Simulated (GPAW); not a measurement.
**Work function of Ge(111), 5 bilayers, H below, Br above at several levels**

How far do functional and basis move the work function of Ge(111), 5 bilayers, H below, Br above?

Calculated with GPAW 26.7.0; GPAW, PAW setups; slab in vacuum, relaxation, in the first sound run; inputs show where later runs differ.

## Step 1: Starting point

The cell holds 12 atoms: 1 H, 10 Ge and 1 Br. Cell: a = 4.073 Å, b = 4.073 Å, c = 32.024 Å, α = 90.0°, β = 90.0°, γ = 120.0°. Vacuum lies along c.

Structure file:

```
H Ge Br
1.0
     4.07294    0.00000    0.00000
    -2.03647    3.52727    0.00000
     0.00000    0.00000   32.02353
H Ge Br
1 10 1
Direct
  0.00000 0.00000 0.21859
  0.00000 0.00000 0.26730
  0.33333 0.66667 0.29327
  0.33333 0.66667 0.37115
  0.66667 0.33333 0.39711
  0.66667 0.33333 0.47500
  0.00000 0.00000 0.50096
  0.00000 0.00000 0.57884
  0.33333 0.66667 0.60481
  0.33333 0.66667 0.68269
  0.66667 0.33333 0.70865
  0.66667 0.33333 0.78141
```

## Step 2: Relaxation

The atoms are relaxed first, since the surface dipole, and with it the work function, follows the positions of the outer layers.

The input, run.py:

```python
import json
import numpy as np
from ase import Atoms
from ase.constraints import FixAtoms
from ase.optimize import BFGS
from gpaw import GPAW, PW

slab = Atoms(
    ['H', 'Ge', 'Ge', 'Ge', 'Ge', 'Ge', 'Ge', 'Ge', 'Ge', 'Ge', 'Ge', 'Br'],
    positions=[
        [0.00000, 0.00000, 7.00000],
        [0.00000, 0.00000, 8.56000],
        [0.00000, 2.35151, 9.39138],
        [0.00000, 2.35151, 11.88554],
        [2.03647, 1.17576, 12.71692],
        [2.03647, 1.17576, 15.21108],
        [0.00000, 0.00000, 16.04246],
        [0.00000, 0.00000, 18.53661],
        [0.00000, 2.35151, 19.36800],
        [0.00000, 2.35151, 21.86215],
        [2.03647, 1.17576, 22.69353],
        [2.03647, 1.17576, 25.02353]],
    cell=[[4.07294, 0.0, 0.0], [-2.03647, 3.52727, 0.0], [0.0, 0.0, 32.02353]],
    pbc=[True, True, False])

slab.calc = GPAW(mode=PW(500), xc='PBE', kpts={'size': (9, 9, 1), 'gamma': True},
                 occupations={'name': 'fermi-dirac', 'width': 0.1}, nbands='200%',
                 convergence={'density': 1e-05}, maxiter=200,
                 poissonsolver={'dipolelayer': 'xy'},
                 symmetry={'tolerance': 1e-3}, txt='slab.txt')
result = {}
slab.set_constraint(FixAtoms([]))
path = []
opt = BFGS(slab, maxstep=0.2)
opt.attach(lambda: path.append((slab.get_potential_energy(), slab.positions.tolist(), slab.get_forces().tolist())))
result['relaxed'] = bool(opt.run(fmax=0.03, steps=40))
result['path'] = path
energy = slab.get_potential_energy()
fermi = slab.calc.get_fermi_level()
v = slab.calc.get_electrostatic_potential().mean((0, 1)) - fermi
n = slab.calc.get_pseudo_density().mean((0, 1))
L = slab.cell[2, 2]
z = np.arange(len(v)) * L / len(v)
low, high = slab.positions[:, 2].min(), slab.positions[:, 2].max()
below, above = np.interp([low - 4.8, high + 4.8], z, v)
slopes = [np.interp(x, z, np.gradient(v, z)) for x in (low - 4.8, high + 4.8)]
eps = np.array([[slab.calc.get_eigenvalues(k, s) for k in range(len(slab.calc.get_ibz_k_points()))]
                for s in range(slab.calc.get_number_of_spins())]) - fermi
top, bottom = eps[eps < 0].max(), eps[eps > 0].min()
dipole = slab.get_dipole_moment()[2]
print(f'energy {energy:.4f} eV, Fermi level {fermi:.4f} eV, dipole {dipole:.5f} e A')
print(f'potential 4.8 A off the faces, from the Fermi level: lower {below:.4f} eV, upper {above:.4f} eV')
print(f'slope of the potential there: lower {slopes[0]:.5f}, upper {slopes[1]:.5f} eV/A')
print(f'nearest levels on the mesh: {top:.4f} and {bottom:.4f} eV')
print('magnetic moment', round(slab.get_magnetic_moment(), 3))
result.update(energy=energy, fermi=fermi, dipole=dipole, below=below, above=above, slopes=slopes, edges=[top, bottom],
              z=z.tolist(), v=v.tolist(), n=n.tolist(), positions=slab.positions.tolist(),
              forces=slab.get_forces(apply_constraint=False).tolist(), moments=slab.get_magnetic_moments().tolist())
json.dump(result, open('result.json', 'w'))
```

Run with:

```
$ OMP_NUM_THREADS=1 OPENBLAS_NUM_THREADS=1 python run.py
```

The log of the run:

```text
Step          Energy          fmax
BFGS:    0      -50.604991        0.442457
BFGS:    1      -50.609380        0.260865
BFGS:    2      -50.612568        0.127138
BFGS:    3      -50.613101        0.130672
BFGS:    4      -50.614453        0.080359
BFGS:    5      -50.614856        0.046569
BFGS:    6      -50.615074        0.038975
BFGS:    7      -50.615211        0.043244
BFGS:    8      -50.615355        0.033770
BFGS:    9      -50.615440        0.030076
BFGS:   10      -50.615491        0.018555
energy -50.6088 eV, Fermi level 1.0006 eV, dipole -0.08241 e A
potential 4.8 A off the faces, from the Fermi level: lower 4.2730 eV, upper 5.4402 eV
slope of the potential there: lower -0.00053, upper 0.00056 eV/A
nearest levels on the mesh: -0.0181 and 0.0817 eV
magnetic moment 0.0
```

Elapsed: 51 min, on 1 thread of Arm Neoverse N1, shared host; peak memory 0.48 GiB.

The steps of the relaxation:

```
step  energy less that of the first step (eV)  largest force (eV/Å)
   1                                   0.0000                0.4425
   2                                  -0.0045                0.2609
   3                                  -0.0078                0.1271
   4                                  -0.0083                0.1307
   5                                  -0.0098                0.0804
   6                                  -0.0102                0.0466
   7                                  -0.0104                0.0390
   8                                  -0.0106                0.0432
   9                                  -0.0107                0.0338
  10                                  -0.0108                0.0301
  11                                  -0.0108                0.0186
```

The atoms that moved most (Å):

```
atom     dx     dy      dz  length
 Ge2  0.000  0.000   0.032   0.032
  H1  0.000  0.000   0.019   0.019
Ge11  0.000  0.000  -0.018   0.018
 Ge4  0.000  0.000  -0.017   0.017
Ge10  0.000  0.000   0.013   0.013
 Ge5  0.000  0.000  -0.012   0.012
 Ge9  0.000  0.000   0.011   0.011
 Ge3  0.000  0.000  -0.010   0.010
```

This step gave:

```
dipole along the normal                    : -0.08241 e·Å
levels nearest the Fermi level on the mesh : -0.01807, 0.08174 eV from the Fermi level
upper work function                        : 5.440 eV
lower work function                        : 4.273 eV
```

The electrostatic potential energy of an electron (without an applied field's), less the Fermi level, planar mean oscillates, so the rows of the table below give means over windows of 3.34 Å about each position, cut where the curve ends. Its maxima inside the range that stand out by 2 % of the span (Å: eV): 9.0: -12.5, 10.6: 1.97, 12.3: -11.8, 13.9: 2.03, 15.6: -11.8, 17.3: 2.02, 19.0: -11.7, 20.6: 1.99, 22.3: -12.4, 23.9: 2.74, 31.5: 5.44. Its minima: 8.8: -12.9, 9.2: -12.9, 11.9: -12.4, 12.6: -12.5, 15.3: -12.5, 15.9: -12.5, 18.7: -12.4, 19.3: -12.5, 22.0: -12.8, 22.5: -12.8, 25.0: -8.48.

The electrostatic potential energy of an electron (without an applied field's), less the Fermi level, planar mean by z; means over each step:

z (Å), electrostatic potential energy of an electron (without an applied field's), less the Fermi level, planar mean (eV) and a bar from the least value:
```
     1.67        4.3 ###########################
     5.01        4.2 ###########################
     8.35       -5.1 #
    11.69       -5.4 
    15.03       -5.4 
    18.37       -5.4 
    21.71       -5.5 
    25.05        0.2 ###############
    28.39        5.4 ##############################
    31.73        5.4 ##############################
```

The pseudo valence density, planar mean oscillates, so the rows of the table below give means over windows of 1 Å about each position, cut where the curve ends. Its first 14 maxima inside the range that stand out by 2 % of the span (Å: e/Å³): 8.2: 0.203, 9.0: 0.353, 9.7: 0.200, 11.4: 0.206, 12.2: 0.339, 13.2: 0.206, 14.7: 0.198, 15.6: 0.361, 16.4: 0.198, 18.1: 0.206, 18.9: 0.339, 19.8: 0.206, 21.3: 0.199, 22.3: 0.357. Its first 14 minima: 8.6: 0.111, 9.5: 0.128, 10.7: 0.0964, 11.8: 0.0969, 12.8: 0.0981, 13.9: 0.0945, 15.1: 0.117, 16.0: 0.112, 17.3: 0.0948, 18.5: 0.0960, 19.4: 0.0965, 20.6: 0.0951, 21.7: 0.123, 22.7: 0.109.

Pseudo valence density, planar mean against z; means over each step:

z (Å), pseudo valence density, planar mean (e/Å³) and a bar:
```
        4      0.000 
        5      0.000 
        6      0.010 #
        7      0.078 #########
        8      0.152 #################
        9      0.219 ########################
       10      0.155 #################
       11      0.137 ###############
       12      0.216 ########################
       13      0.167 ##################
       14      0.113 ############
       15      0.177 ###################
       16      0.210 #######################
       17      0.128 ##############
       18      0.152 #################
       19      0.221 ########################
       20      0.150 #################
       21      0.137 ###############
       22      0.221 ########################
       23      0.160 ##################
       24      0.153 #################
       25      0.273 ##############################
       26      0.108 ############
       27      0.005 #
       28      0.000 
       29      0.000
```

The relaxation lowered the energy of the cell by 0.0108 eV (energies extrapolated to zero smearing; the optimiser's log prints free energies). The largest force left on a free atom is 0.019 eV/Å.

## Step 3: Plane waves, PBE

With the geometry fixed, the planar mean of the potential gives the vacuum level on each side.

This step: GPAW, PAW setups; slab in vacuum (GPAW 26.7.0).

run.py, as its differences from that of step 2:

```diff
@@ -3,4 +3,2 @@
 from ase import Atoms
-from ase.constraints import FixAtoms
-from ase.optimize import BFGS
 from gpaw import GPAW, PW
@@ -10,14 +8,14 @@
     positions=[
-        [0.00000, 0.00000, 7.00000],
-        [0.00000, 0.00000, 8.56000],
-        [0.00000, 2.35151, 9.39138],
-        [0.00000, 2.35151, 11.88554],
-        [2.03647, 1.17576, 12.71692],
-        [2.03647, 1.17576, 15.21108],
-        [0.00000, 0.00000, 16.04246],
-        [0.00000, 0.00000, 18.53661],
-        [0.00000, 2.35151, 19.36800],
-        [0.00000, 2.35151, 21.86215],
-        [2.03647, 1.17576, 22.69353],
-        [2.03647, 1.17576, 25.02353]],
+        [-0.00000, -0.00000, 7.01863],
+        [0.00000, -0.00000, 8.59175],
+        [0.00000, 2.35151, 9.38121],
+        [0.00000, 2.35151, 11.86852],
+        [2.03647, 1.17576, 12.70444],
+        [2.03647, 1.17576, 15.20296],
+        [-0.00000, 0.00000, 16.03967],
+        [0.00000, -0.00000, 18.53799],
+        [0.00000, 2.35151, 19.37874],
+        [0.00000, 2.35151, 21.87558],
+        [2.03647, 1.17576, 22.67600],
+        [2.03647, 1.17576, 25.01565]],
     cell=[[4.07294, 0.0, 0.0], [-2.03647, 3.52727, 0.0], [0.0, 0.0, 32.02353]],
@@ -31,8 +29,2 @@
 result = {}
-slab.set_constraint(FixAtoms([]))
-path = []
-opt = BFGS(slab, maxstep=0.2)
-opt.attach(lambda: path.append((slab.get_potential_energy(), slab.positions.tolist(), slab.get_forces().tolist())))
-result['relaxed'] = bool(opt.run(fmax=0.03, steps=40))
-result['path'] = path
 energy = slab.get_potential_energy()
```

The log of the run:

```text
energy -50.6088 eV, Fermi level 1.0006 eV, dipole -0.08250 e A
potential 4.8 A off the faces, from the Fermi level: lower 4.2731 eV, upper 5.4402 eV
slope of the potential there: lower -0.00053, upper 0.00055 eV/A
nearest levels on the mesh: -0.0181 and 0.0817 eV
magnetic moment 0.0
```

It took 9.6 min on 1 thread; peak memory 0.46 GiB.

Numbers from this step:

- dipole along the normal: -0.08250 e·Å
- levels nearest the Fermi level on the mesh: -0.01805, 0.08173 eV from the Fermi level

The electrostatic potential energy of an electron (without an applied field's), less the Fermi level, planar mean by z:

z (Å), electrostatic potential energy of an electron (without an applied field's), less the Fermi level, planar mean (eV) and a bar from the least value:
```
        0        4.9 #############################
        1        4.3 ############################
        2        4.3 ############################
        3        4.3 ############################
        4        4.3 ############################
        5        4.3 ############################
        6        4.1 ############################
        7        2.2 #########################
        8       -2.2 #################
        9      -12.5 
       10       -1.9 ##################
       11        0.7 ######################
       12      -12.3 #
       13       -7.6 #########
       14        2.0 ########################
       15       -9.4 ######
       16      -12.3 #
       17        1.3 #######################
       18       -3.0 ################
       19      -11.8 ##
       20       -1.8 ##################
       21        0.7 ######################
       22      -12.8 
       23       -7.2 #########
       24        2.7 ##########################
       25       -8.5 #######
       26        4.0 ############################
       27        5.4 ##############################
       28        5.4 ##############################
       29        5.4 ##############################
       30        5.4 ##############################
       31        5.4 ##############################
```

The pseudo valence density, planar mean oscillates, so the rows of the table below give means over windows of 2 Å about each position, cut where the curve ends. Its first 14 maxima inside the range that stand out by 2 % of the span (Å: e/Å³): 8.2: 0.203, 9.0: 0.353, 9.7: 0.200, 11.4: 0.206, 12.2: 0.339, 13.2: 0.206, 14.7: 0.198, 15.6: 0.361, 16.4: 0.198, 18.1: 0.206, 18.9: 0.339, 19.8: 0.206, 21.3: 0.199, 22.3: 0.357. Its first 14 minima: 8.6: 0.111, 9.5: 0.128, 10.7: 0.0964, 11.8: 0.0969, 12.8: 0.0981, 13.9: 0.0945, 15.1: 0.117, 16.0: 0.112, 17.3: 0.0948, 18.5: 0.0960, 19.4: 0.0965, 20.6: 0.0951, 21.7: 0.123, 22.7: 0.109.

The pseudo valence density, planar mean by z; means over each step:

```
z (Å)  pseudo valence density, planar mean (e/Å³)
    2                                           0
    4                                      5.7e-5
    6                                      0.0195
    8                                       0.156
   10                                       0.158
   12                                       0.190
   14                                       0.145
   16                                       0.188
   18                                       0.161
   20                                       0.152
   22                                       0.191
   24                                       0.186
   26                                       0.125
   28                                      5.0e-4
   30                                      7.4e-7
```

The potential is flat to 5.5e-4 eV/Å where it is read, so the vacuum is wide enough.

## Step 4: Self-consistent run: xc = "vdW-DF2"

The same geometry under vdW-DF2, to see how far the functional moves the levels against the vacuum (the van der Waals functionals take revPBE setups).

run.py, as its differences from that of step 3:

```diff
@@ -23,3 +23,3 @@
 
-slab.calc = GPAW(mode=PW(500), xc='PBE', kpts={'size': (9, 9, 1), 'gamma': True},
+slab.calc = GPAW(mode=PW(500), xc='vdW-DF2', kpts={'size': (9, 9, 1), 'gamma': True},
                  occupations={'name': 'fermi-dirac', 'width': 0.1}, nbands='200%',
```

The log of the run:

```text
energy -739.9027 eV, Fermi level 0.7956 eV, dipole -0.06824 e A
potential 4.8 A off the faces, from the Fermi level: lower 4.8636 eV, upper 5.8525 eV
slope of the potential there: lower -0.00525, upper 0.00305 eV/A
nearest levels on the mesh: -0.0361 and 0.0469 eV
magnetic moment 0.0
```

The job ended after 27 min (1 thread; peak memory 0.93 GiB).

Numbers from this step:

- dipole along the normal: -0.06824 e·Å
- levels nearest the Fermi level on the mesh: -0.03609, 0.04690 eV from the Fermi level
- upper work function: 5.853 eV
- lower work function: 4.864 eV

The electrostatic potential energy of an electron (without an applied field's), less the Fermi level, planar mean oscillates, so the rows of the table below give means over windows of 3.34 Å about each position, cut where the curve ends. Its maxima inside the range that stand out by 2 % of the span (Å: eV): 9.0: -12.4, 10.6: 1.85, 12.3: -11.7, 13.9: 1.91, 15.6: -11.7, 17.3: 1.89, 19.0: -11.6, 20.6: 1.85, 22.3: -12.3, 23.9: 2.72. Its minima: 8.8: -12.8, 9.2: -12.8, 11.9: -12.4, 12.6: -12.4, 15.3: -12.4, 15.9: -12.5, 18.7: -12.4, 19.3: -12.4, 22.0: -12.8, 22.5: -12.7, 25.0: -8.30.

The electrostatic potential energy of an electron (without an applied field's), less the Fermi level, planar mean by z; means over each step:

z (Å), electrostatic potential energy of an electron (without an applied field's), less the Fermi level, planar mean (eV) and a bar from the least value:
```
     1.67        4.9 ############################
     5.01        4.7 ###########################
     8.35       -4.9 ##
    11.69       -5.5 
    15.03       -5.5 
    18.37       -5.5 
    21.71       -5.5 
    25.05        0.3 ###############
    28.39        5.8 ##############################
    31.73        5.8 ##############################
```

The pseudo valence density, planar mean oscillates, so the rows of the table below give means over windows of 1 Å about each position, cut where the curve ends. Its first 14 maxima inside the range that stand out by 2 % of the span (Å: e/Å³): 8.2: 0.200, 9.0: 0.355, 9.7: 0.200, 11.4: 0.206, 12.2: 0.341, 13.2: 0.206, 14.7: 0.198, 15.6: 0.363, 16.4: 0.198, 18.1: 0.206, 18.9: 0.341, 19.8: 0.206, 21.3: 0.199, 22.3: 0.359. Its first 14 minima: 8.6: 0.111, 9.5: 0.129, 10.7: 0.0942, 11.8: 0.0976, 12.8: 0.0988, 13.9: 0.0924, 15.1: 0.117, 16.0: 0.114, 17.3: 0.0927, 18.5: 0.0967, 19.4: 0.0973, 20.6: 0.0929, 21.7: 0.124, 22.7: 0.110.

The pseudo valence density, planar mean by z; means over each step:

```
z (Å)  pseudo valence density, planar mean (e/Å³)
    3                                      1.4e-5
    4                                      4.4e-5
    5                                      5.5e-4
    6                                      0.0102
    7                                      0.0796
    8                                       0.149
    9                                       0.221
   10                                       0.154
   11                                       0.135
   12                                       0.218
   13                                       0.167
   14                                       0.111
   15                                       0.178
   16                                       0.211
   17                                       0.126
   18                                       0.152
   19                                       0.223
   20                                       0.150
   21                                       0.136
   22                                       0.222
   23                                       0.159
   24                                       0.151
   25                                       0.274
   26                                       0.108
   27                                     0.00539
   28                                      2.3e-4
   29                                      1.6e-5
```

Force by atom:

```
atom  x (eV/Å)  y (eV/Å)  z (eV/Å)   size
  H1     0.000     0.000    -0.122  0.122
 Ge2     0.000     0.000    -0.257  0.257
 Ge3     0.000     0.000    -0.095  0.095
 Ge4     0.000     0.000     0.007  0.007
 Ge5     0.000     0.000     0.011  0.011
 Ge6     0.000     0.000    -0.014  0.014
 Ge7     0.000     0.000     0.003  0.003
 Ge8     0.000     0.000    -0.021  0.021
 Ge9     0.000     0.000    -0.011  0.011
Ge10     0.000     0.000     0.035  0.035
Ge11     0.000     0.000    -0.235  0.235
Br12     0.000     0.000     0.698  0.698
```

The upper face's work function is 5.853 eV, against 5.440 eV in the first plane-wave PBE run at this geometry.

(Continued in part 2 of 3.)

[Logs are printed without paths, hosts, clocks, repeated set-up lines and the standing remarks that a program may print on its own settings, such as how far it seeks lower states.]

[Hosts, paths, dates, database ids (printed as entryN), source tags and the programs' standing remarks are cut or masked in the printed files.]
